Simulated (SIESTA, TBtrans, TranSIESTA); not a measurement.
# Transport through C5 chain between two B chains (relaxed at zero bias, lead layers held), part 6 of 6

Wanted: T(E) and the current-voltage curve of C5 chain between two B chains (relaxed at zero bias, lead layers held). The current runs along the third cell vector; the first and last atoms are layers of the leads.

SIESTA 5.4.2, TranSIESTA 5.4.2 and TBtrans 5.4.2; PBE, numerical atomic orbitals (DZP), PseudoDojo norm-conserving files converted to PSML; Green functions with half-infinite leads (the session's first sound run).

So far, transmission at the Fermi level: step 5 (transmission at zero bias) 1.63; step 7 (bias 0.2 V) 1.63; step 9 (bias 0.4 V) 1.64; step 11 (bias 0.6 V) 1.66; step 12 (bias 0.8 V) 1.71.

### Step 14. Transmission and current under bias, bias 1 V

This step: PBE, numerical atomic orbitals (DZP), PseudoDojo norm-conserving files converted to PSML; open system by non-equilibrium Green functions (TBtrans 5.4.2).

TBT.fdf

```
TS.Voltage 1.0 eV
%block TBT.k
  1 0 0 0.0
  0 1 0 0.0
  0 0 1 0.0
%endblock TBT.k
%block TBT.Contour.line
  from -2.0125 eV to 2.0125 eV
  delta 0.025 eV
  method mid-rule
%endblock TBT.Contour.line
TBT.T.Bulk true
TBT.DOS.Gf true
TBT.T.Eig 3
TBT.Elecs.Eta 0.0001 eV
TBT.DOS.A true
TBT.Current.Orb true
%include DEV.fdf
```

On the command line:

```
$ OMP_NUM_THREADS=1 mpirun -n 4 tbtrans TBT.fdf > main.tbt1.out
```

Log:

```text
[set-up: chosen lines alone; mixer, timer, moment and ruler lines and repeats of a warning are left out throughout]
                           *  WELCOME TO TBtrans  *
reinit: Reading from file TBT.fdf
reinit: System Label: DEV
tbt: Number of transport k-points = 1
tbt: Electronic temperature (reference)             =  300.0000 K
tbt: Voltage                                        =    1.0000 Volts
tbt:           >> Electrodes <<
tbt: >> Left
tbt:   Chemical shift                               =    0.500000 eV
tbt:   Electronic temperature                       =  300.000000 K
[...]
tbt:   Electronic temperature                       =  300.000000 K
tbt:   Electrode self-energy imaginary Eta          =  0.1000E-03 eV
ts:              >> TBtrans contour <<
 Left principal cell is perfect!
 Right principal cell is perfect!
Region (9): [A]-device
  [ 6 -- 14 ]
  [ 1 -- 5 ]
  [ 6 -- 9 ]
  [ 15 -- 19 ]
  [ 11 -- 14 ]
Region (3): [TRI] device region
tbt: [memory] sum of electrode and sparse: 1.210 MB
tbt: Estimated file size of DEV.TBT.nc: 6.770 MB
[...]
Currents (ensure entire Fermi function window):
Left -> Right, V [V] / I [A]:  1.00000     V / 0.605469E-04 A
Left -> Right, V [V] / P [W]:  1.00000     V / -.269551E-04 W
```

It took 1.6 s on 4 MPI ranks of Arm Neoverse V2, shared host; peak memory 0.2 GiB.

One spin; bias 1 V; set to 0 where a lead has no channel. The transmission by energy, zero at the mean Fermi level:

```
energy (eV)  transmission
     -2.000             0
     -1.800             0
     -1.600             0
     -1.400             0
     -1.200             0
     -1.000             0
     -0.800             0
     -0.600             0
     -0.400          1.05
     -0.200          1.72
      0.000          1.80
      0.200          1.77
      0.400          1.73
      0.600          1.71
      0.800          1.70
      1.000          1.72
      1.200          1.76
      1.400          1.81
      1.600          1.86
      1.800          1.91
      2.000          1.96
```

The current is 121 μA for both spins, so I/V is 1.56 G0. TBtrans prints one spin, half of that. By hand: Landauer's sum over the window from -0.5 to 0.5 eV: T at five even points is 0, 1.66, 1.80, 1.76, 1.72, Simpson's rule gives a mean of 1.58, and I ≈ 77.48 µS × 1.58 × 1 V = 123 μA, with sharp Fermi edges.

### Step 15. Side by side

Results by setting:

```
bias (V)  current (A, both spins)
     0.2                  2.53e-5
     0.4                  5.08e-5
     0.6                  7.67e-5
     0.8                  1.03e-4
       1                  1.21e-4
```

The runs together. Table of transmission by energy, zero at the mean Fermi level:

```
energy (eV)    0.2   0.4    0.6   0.8     1
     -2.000      0     0      0     0     0
     -1.800      0     0      0     0     0
     -1.600      0     0      0     0     0
     -1.400      0     0      0     0     0
     -1.200      0     0      0     0     0
     -1.000      0     0      0     0     0
     -0.800  0.721     0      0     0     0
     -0.600   1.39  1.25  0.837     0     0
     -0.400   1.55  1.53   1.48  1.38  1.05
     -0.200   1.61  1.62   1.62  1.64  1.72
      0.000   1.63  1.64   1.66  1.71  1.80
      0.200   1.64  1.65   1.67  1.71  1.77
      0.400   1.66  1.66   1.68  1.70  1.73
      0.600   1.67  1.68   1.69  1.70  1.71
      0.800   1.70  1.71   1.71  1.71  1.70
      1.000   1.74  1.74   1.74  1.74  1.72
      1.200   1.79  1.79   1.78  1.78  1.76
      1.400   1.84  1.84   1.84  1.83  1.81
      1.600   1.89  1.89   1.89  1.88  1.86
      1.800   1.94  1.93   1.93  1.92  1.91
      2.000   1.97  1.97   1.97  1.96  1.96
```

### Step 16. Current against voltage

This step: PBE, numerical atomic orbitals (DZP), PseudoDojo norm-conserving files converted to PSML; open system by non-equilibrium Green functions (SIESTA post-processed).

The currents of all voltages are gathered, beside the estimate that a fixed zero-bias T(E) would give.

The current through one cell, both spins by bias:

```
bias (V)  self-consistent (μA)  from the zero-bias transmission (μA)
   0.000                     0                                     0
   0.200                  25.3                                  25.3
   0.400                  50.8                                  50.5
   0.600                  76.7                                  75.6
   0.800                   103                                   101
   1.000                   121                                   125
```

### Step 17. The electrode run with other settings

This step: PBE, numerical atomic orbitals (DZP), PseudoDojo norm-conserving files converted to PSML; periodic bulk run (SIESTA 5.4.2).

System of this step: principal layer of the lead. The cell holds 5 atoms: 5 B. Cell: a = 9.000 Å, b = 9.000 Å, c = 7.750 Å, α = 90.0°, β = 90.0°, γ = 90.0°. Vacuum lies along a and b. The structure's axis is c.

ELEC.fdf

```
SystemLabel ELEC
NumberOfAtoms 5
NumberOfSpecies 2
%block ChemicalSpeciesLabel
  1 5 B
  2 6 C
%endblock ChemicalSpeciesLabel
LatticeConstant 1.0 Ang
%block LatticeVectors
  9.000000 0.000000 0.000000
  0.000000 9.000000 0.000000
  0.000000 0.000000 7.750000
%endblock LatticeVectors
AtomicCoordinatesFormat Ang
%block AtomicCoordinatesAndAtomicSpecies
  4.500000 4.500000 0.775000 1
  4.500000 4.500000 2.325000 1
  4.500000 4.500000 3.875000 1
  4.500000 4.500000 5.425000 1
  4.500000 4.500000 6.975000 1
%endblock AtomicCoordinatesAndAtomicSpecies
XC.Functional GGA
XC.Authors PBE
PAO.BasisSize DZP
PAO.EnergyShift 0.01 Ry
PAO.SplitNorm 0.15
Mesh.Cutoff 250 Ry
ElectronicTemperature 300 K
Spin non-polarized
MaxSCFIterations 75
SCF.MustConverge true
SCF.DM.Tolerance 0.0001
SCF.H.Tolerance 0.001 eV
SCF.Mixer.Method Pulay
SCF.Mixer.Weight 0.1
SCF.Mixer.History 10
WriteMullikenPop 1
%block kgrid.MonkhorstPack
  1 0 0 0.0
  0 1 0 0.0
  0 0 1 0.0
%endblock kgrid.MonkhorstPack
Diag.ParallelOverK true
TS.HS.Save true
TS.DE.Save true
```

On the command line:

```
$ OMP_NUM_THREADS=1 mpirun -n 4 siesta ELEC.fdf > main.v0.lead.out
```

Log:

```text
[set-up: chosen lines alone; mixer, timer, moment and ruler lines and repeats of a warning are left out throughout]
                           *  WELCOME TO SIESTA  *
reinit: Reading from file ELEC.fdf
reinit: System Label: ELEC
%block PAO.Basis                 # Define Basis set
# WARNING: This information might be incomplete!
B                     2                    # Species label, number of l-shells
 n=2   0   2                         # n, l, Nzeta
   5.254      3.670
   1.000      1.000
 n=2   1   2 P   1                   # n, l, Nzeta, Polarization, NzetaPol
   6.393      4.475
   1.000      1.000
C                     2                    # Species label, number of l-shells
 n=2   0   2                         # n, l, Nzeta
   4.484      3.048
   1.000      1.000
 n=2   1   2 P   1                   # n, l, Nzeta, Polarization, NzetaPol
   5.436      3.692
   1.000      1.000
%endblock PAO.Basis
siesta: System type = chain
initatomlists: Number of atoms, orbitals, and projectors:      5    65    40
redata: Spin configuration                          = none
redata: Mesh Cutoff                                 =   250.0000 Ry
redata: Max. number of SCF Iter                     =       75
Total number of electrons:    15.000000
siesta: k-grid: Number of k-points = 1
Attempting to read DM from file... Failed...
InitMesh: MESH = 90 x 90 x 80 = 648000
InitMesh: Mesh cutoff (required, used) =   250.000   276.377 Ry
[...]
iscf     Eharris(eV)        E_KS(eV)     FreeEng(eV)     dDmax    Ef(eV) dHmax(eV)
   scf:    1     -392.889305     -388.510696     -388.588618  1.876318 -5.437566  3.523451
   scf:    2     -388.775772     -388.644625     -388.722547  0.009621 -5.224297  3.020156
   scf:    3     -389.328646     -389.043728     -389.121650  0.053895 -3.986107  0.081757
   scf:    4     -388.938258     -388.997331     -389.075253  0.017650 -4.545301  1.111095
   scf:    5     -389.076762     -389.043955     -389.121877  0.017433 -4.076049  0.013055
mix: Pulay -- inversion failed, > SVD [rank/size] 2 / 4
   scf:    6     -389.043964     -389.043960     -389.121882  0.000209 -4.069730  0.000181
   scf:    7     -389.043960     -389.043960     -389.121882  0.000002 -4.069755  0.000144
SCF Convergence by DM+H criterion
max |DM_out - DM_in|         :     0.0000018645
max |H_out - H_in|      (eV) :     0.0001437013
SCF cycle converged after 7 iterations
[...]
siesta: E_KS(eV) =             -389.0440
[...]
Max    0.000000    constrained
[...]
siesta: Final energy (eV):
siesta:  Band Struct. =    -140.028893
siesta:       Kinetic =     242.457433
siesta:       Hartree =     427.416602
siesta:         Edftu =       0.000000
siesta:       Eso     =       0.000000
siesta:    Ext. field =       0.000000
siesta:         Exch. =    -138.776279
siesta:         Corr. =     -15.235326
siesta:     Bulk bias =       0.000000
siesta:   Exch.-corr. =    -154.011605
siesta:  Ion-electron =   -1057.577487
siesta:       Ion-ion =     152.671097
siesta:       Ekinion =       0.000000
siesta: D3 dispersion =       0.000000
siesta:         Total =    -389.043960
siesta:         Fermi =      -4.069755
[...]
WARNING: BASIS_ENTHALPY and BASIS_HARRIS_ENTHALPY files are deprecated. They will be removed in future releases.
[...]
Mulliken Atomic Populations:
Atom #   charge [q] valence [e]  Species
     1     0.000000    3.000000  B
     2    -0.000000    3.000000  B
     3    -0.000000    3.000000  B
     4     0.000000    3.000000  B
     5    -0.000000    3.000000  B
--------------------
 Total    -0.000000
[...]
Job completed
Job completed
```

Run time: 2.4 s. Hardware: 4 MPI ranks; peak memory 0.71 GiB.

The run finished. A setting was moved off its sound value on purpose, so it serves as a test and not as the result.

The fault put into the input: one k-point along the electrode (lead_nz = 1).

One k-point can't fix the lead's Fermi level, so the junction is matched to a wrong level; some tens of points along the current serve.

### Step 18. The junction at zero bias, case lead nz 1

This step: PBE, numerical atomic orbitals (DZP), PseudoDojo norm-conserving files converted to PSML; open system by non-equilibrium Green functions (TranSIESTA 5.4.2).

System of this step: C5 chain between two B chains as built, then relaxed. The cell holds 19 atoms: 14 B and 5 C. Cell: a = 9.000 Å, b = 9.000 Å, c = 28.028 Å, α = 90.0°, β = 90.0°, γ = 90.0°. Regions: left electrode layer, 5 atoms (5 B); scattering region, 9 atoms (4 B and 5 C); right electrode layer, 5 atoms (5 B). Vacuum lies along a and b. The structure's axis is c.

Changed here: lead nz 1. The electrode was run again at this level first.

DEV.fdf

```
SystemLabel DEV
NumberOfAtoms 19
NumberOfSpecies 2
%block ChemicalSpeciesLabel
  1 5 B
  2 6 C
%endblock ChemicalSpeciesLabel
LatticeConstant 1.0 Ang
%block LatticeVectors
  9.000000 0.000000 0.000000
  0.000000 9.000000 0.000000
  0.000000 0.000000 28.028200
%endblock LatticeVectors
AtomicCoordinatesFormat Ang
%block AtomicCoordinatesAndAtomicSpecies
  4.500000 4.500000 0.775000 1
  4.500000 4.500000 2.325000 1
  4.500000 4.500000 3.875000 1
  4.500000 4.500000 5.425000 1
  4.500000 4.500000 6.975000 1
  4.500000 4.500000 8.506869 1
  4.500000 4.500000 10.046980 1
  4.500000 4.500000 11.431966 2
  4.500000 4.500000 12.719772 2
  4.500000 4.500000 14.009437 2
  4.500000 4.500000 15.299438 2
  4.500000 4.500000 16.587722 2
  4.500000 4.500000 17.974173 1
  4.500000 4.500000 19.517794 1
  4.500000 4.500000 21.053200 1
  4.500000 4.500000 22.603200 1
  4.500000 4.500000 24.153200 1
  4.500000 4.500000 25.703200 1
  4.500000 4.500000 27.253200 1
%endblock AtomicCoordinatesAndAtomicSpecies
XC.Functional GGA
XC.Authors PBE
PAO.BasisSize DZP
PAO.EnergyShift 0.01 Ry
PAO.SplitNorm 0.15
Mesh.Cutoff 250 Ry
ElectronicTemperature 300 K
Spin non-polarized
MaxSCFIterations 75
SCF.MustConverge true
SCF.DM.Tolerance 0.002
SCF.H.Tolerance 0.03 eV
TS.SCF.DM.Tolerance 0.0001
TS.SCF.H.Tolerance 2.205e-04 Ry
SCF.Mixer.Method Pulay
SCF.Mixer.Weight 0.1
SCF.Mixer.History 10
WriteMullikenPop 1
%block kgrid.MonkhorstPack
  1 0 0 0.0
  0 1 0 0.0
  0 0 6 0.0
%endblock kgrid.MonkhorstPack
%block TS.Elecs
  Left
  Right
%endblock TS.Elecs
%block TS.Elec.Left
  HS ELEC.TSHS
  DM-init bulk
  chemical-potential Left
  semi-inf-direction -A3
  electrode-position 1
  bulk true
  Eta 0.0001 eV
  Out-of-core true
  tbt.Out-of-core false
%endblock TS.Elec.Left
%block TS.Elec.Right
  HS ELEC.TSHS
  DM-init bulk
  chemical-potential Right
  semi-inf-direction +A3
  electrode-position end -1
  bulk true
  Eta 0.0001 eV
  Out-of-core true
  tbt.Out-of-core false
%endblock TS.Elec.Right
%block TS.ChemPots
  Left
  Right
%endblock TS.ChemPots
%block TS.ChemPot.Left
  mu V/2
  contour.eq
    begin
      C-Left
      T-Left
    end
%endblock TS.ChemPot.Left
%block TS.Contour.C-Left
  part circle
  from -30.0 eV + V/2 to -10 kT + V/2
  points 25
  method g-legendre
%endblock TS.Contour.C-Left
%block TS.Contour.T-Left
  part tail
  from prev to inf
  points 10
  method g-fermi
%endblock TS.Contour.T-Left
%block TS.ChemPot.Right
  mu -V/2
  contour.eq
    begin
      C-Right
      T-Right
    end
%endblock TS.ChemPot.Right
%block TS.Contour.C-Right
  part circle
  from -30.0 eV - V/2 to -10 kT - V/2
  points 25
  method g-legendre
%endblock TS.Contour.C-Right
%block TS.Contour.T-Right
  part tail
  from prev to inf
  points 10
  method g-fermi
%endblock TS.Contour.T-Right
TS.Elecs.Neglect.Principal true
TS.Contours.Eq.Pole 2.5 eV
%block TS.Contours.nEq
  neq
%endblock TS.Contours.nEq
%block TS.Contour.nEq.neq
  part line
  from -|V|/2 - 5 kT to |V|/2 + 5 kT
  delta 0.02 eV
  method mid-rule
%endblock TS.Contour.nEq.neq
SaveElectrostaticPotential true
DM.UseSaveDM true
SolutionMethod transiesta
TS.Voltage 0 eV
TS.SCF.dQ.Converge false
TS.Contours.nEq.Eta 0.005 eV
```

On the command line:

```
$ OMP_NUM_THREADS=1 mpirun -n 4 siesta DEV.fdf > main.v0.scf0.out
```

Log:

```text
[citations, the echo of the input, basis dumps, timers and the abort block are left out]
Parallelisations: MPI
NetCDF support
NetCDF-4 support
Lua support
DFT-D3 support

Runtime information:

                           ***********************
                           *  WELCOME TO SIESTA  *
                           ***********************

 NOTE: Siesta V5 introduces some new defaults for basis-set generation
 NOTE: which might lead to slightly different numerical results.
 NOTE: Please see the manual for full details and compatibility measures.

reinit: Reading from file DEV.fdf

reinit: -----------------------------------------------------------------------
reinit: System Name:
reinit: -----------------------------------------------------------------------
reinit: System Label: DEV
reinit: -----------------------------------------------------------------------

initatom: Reading input for the pseudopotentials and atomic orbitals ----------
Species number:   1 Atomic number:    5 Label: B
Species number:   2 Atomic number:    6 Label: C

Ground state valence configuration (from tables):   2s02  2p01  3d00  4f00
Ground state valence configuration (from tables):   2s02  2p02  3d00  4f00

---- Processing specs for species: B
Reading pseudopotential information in PSML from:
  B.psml
PSML file version: 1.1
Using libxc ids:  101 130
GGA--PBE XC_GGA_X_PBE--XC_GGA_C_PBE pb

---- Processing specs for species: C
Reading pseudopotential information in PSML from:
  C.psml
PSML file version: 1.1
Using libxc ids:  101 130
GGA--PBE XC_GGA_X_PBE--XC_GGA_C_PBE pb

---- Pseudopotential check for B

Pseudized shells:
2s( 2.00) rc: 1.20
2p( 1.00) rc: 1.20
Valence configuration for ps generation: 2s:2p: Total charge:   3.000000

---- Pseudopotential check for C

Pseudized shells:
2s( 2.00) rc: 1.20
2p( 2.00) rc: 1.25
Valence configuration for ps generation: 2s:2p: Total charge:   4.000000
For B, standard SIESTA heuristics set lmxkb to 3
 (one more than the basis l, including polarization orbitals).
[...]
%block SCF.Mixers
  Pulay
%endblock SCF.Mixers

%block SCF.Mixer.Pulay
  # Mixing method
  method pulay
  variant stable

  # Mixing options
  weight 0.1000
  weight.linear 0.1000
  history 10
%endblock SCF.Mixer.Pulay

DM_history_depth set to one: no extrapolation allowed by default for geometry relaxation
Size of DM history Fstack: 1
Total number of electrons:    62.000000
Total ionic charge:    62.000000

* ProcessorY, Blocksize:    1  62

* Orbital distribution balance (max,min):    62    61

k-point displ. along   3 input, could be:     0.00    0.50
 Kpoints in:            4 . Kpoints trimmed:            4

siesta: k-grid: Number of k-points = 4
siesta: k-points from Monkhorst-Pack grid
siesta: k-cutoff (effective) =     4.500 Ang
siesta: k-point supercell and displacements
siesta: k-grid:     1     0     0      0.000
siesta: k-grid:     0     1     0      0.000
siesta: k-grid:     0     0     6      0.000

superc: Internal auxiliary supercell:     1 x     1 x     3  =       3
superc: Number of atoms, orbitals, and projectors:     57    741    456

 Kpoints in:            1 . Kpoints trimmed:            1

siesta: transiesta k-grid: Number of k-points = 1
siesta: transiesta k-points from Monkhorst-Pack grid
siesta: transiesta k-cutoff (effective) =     4.500 Ang
siesta: transiesta k-point supercell and displacements
siesta: k-grid:     1     0     0      0.000
siesta: k-grid:     0     1     0      0.000
siesta: k-grid:     0     0     1      0.000
Electrode: Left has very few k-points in the semi-infinite direction, at least 20 is recommended.
Electrode: Left is a Gamma-only calculation, this is not feasible.
Erroneous electrode setup, check out-put
Electrode: Left is a Gamma-only calculation, this is not feasible.
Erroneous electrode setup, check out-put
Erroneous electrode setup, check out-put
Stopping Program from Node:    0
Electrode: Left is a Gamma-only calculation, this is not feasible.
Erroneous electrode setup, check out-put
Stopping Program from Node:    2
Electrode: Left is a Gamma-only calculation, this is not feasible.
Erroneous electrode setup, check out-put
Stopping Program from Node:    1
Erroneous electrode setup, check out-put
Stopping Program from Node:    2
Erroneous electrode setup, check out-put
Stopping Program from Node:    1
Stopping Program from Node:    0
Erroneous electrode setup, check out-put
Stopping Program from Node:    3
Stopping Program from Node:    3
```

It took 0.66 s on 4 MPI ranks; peak memory 0.2 GiB.

The program refused the input before any cycle.

This run ended without a result.

### Step 19. Results

```yaml
conductance_first_run: 1.63 G₀
largest_force_component_left_on_a_free_atom_in_the_relaxation_shown_at_its_settings: 0.0323 eV/Å
current_at_1_v_first_run: 121 μA
```

**Reading.** The junction conducts 1.63 G0 at zero bias and carries 121 μA at 1 V. The junction passes 82 % of what the lead's channels allow. At 1 V the self-consistent current is 0.97 times what the zero-bias transmission gives. The leads are evenly spaced chains of single atoms, an idealisation: real ones can dimerise or buckle, and some carry moments. Of the session's 17 records, 1 is not shown: repeated electrode runs and relaxations, cycles of the same form as earlier ones, some side tests of settings, or summaries that rest on unsound runs.

[Logs are printed without paths, hosts, clocks, repeated set-up lines and the standing remarks that a program may print on its own settings, such as how far it seeks lower states.]

[Hosts, paths, dates, database ids (printed as entryN), source tags and the programs' standing remarks are cut or masked in the printed files.]

[The hand estimate by Mott's formula is printed only where it lies within 25 % of the full integral.]
